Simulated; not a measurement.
**The energy per atom of H2 molecule**

Aim: the relaxed structure and energy per atom of H2 molecule, a reference for formation energies.

Program: an electronic-structure code. Level of theory: plane-wave PAW DFT, PBE; relaxation of a reference phase for chemical potentials; PAW set soft_1. Results are calculated unless marked as measured.

The cell holds 2 atoms: 2 H. Cell: a = 12.000 Å, b = 12.500 Å, c = 13.000 Å, α = 90.0°, β = 90.0°, γ = 90.0°. Vacuum lies along a, b and c.

```yaml
bond_length: 0.751 Å
```

In words: The energy per atom is on the program's own zero and has a meaning only in differences between runs alike.

**Question.** Which input and command would start the first run of this session?

One input that does so (others would too):

File pbe/input.yaml:

```yaml
crystal:
  lattice:
    - [12.0, 0.0, 0.0]
    - [0.0, 12.5, 0.0]
    - [0.0, 0.0, 13.0]
  atoms:
    - { symbol: H, position: [0.45, 0.47, 0.4711538462] }
    - { symbol: H, position: [0.45, 0.47, 0.5288461538] }
basis:
  ecutwfc: 420
  xc_grid: 2
hamiltonian:
  xc: pbe
  pseudopotentials: { kind: paw, paw: { folder: soft_1 } }
kpoints:
  mp_grid: { grid: [1, 1, 1] }
scf:
  occupations: { method: fixed }
  max_iter: 150
output:
  forces: true
relax:
  f_tol: 0.01
  max_steps: 60
checkpoint:
  write: "../pbe.run"
  compress: false
  write_wavefunctions: false
  write_every: 100000
```

Started as:

```console
$ dft run input.yaml --threads 2 --pin off --max-ram 7536MiB --backend cpu --events-out ev --progress --plain --runs-dir out
```

Cost of the run (relaxation of atoms, PBE, H, 2 atoms, k-mesh 1×1×1, cutoff 420 eV): 5.4 s of wall time on 2 threads of Arm Neoverse V2, shared host.

[Logs are printed without paths, hosts, clocks, repeated set-up lines and the standing remarks that a program may print on its own settings, such as how far it seeks lower states.]

[Elemental Th, Pa, Ac and Ra were run at their measured lattice, without relaxation.]

[Hosts, paths, dates, database ids (printed as entryN), source tags and the programs' standing remarks are cut or masked in the printed files.]
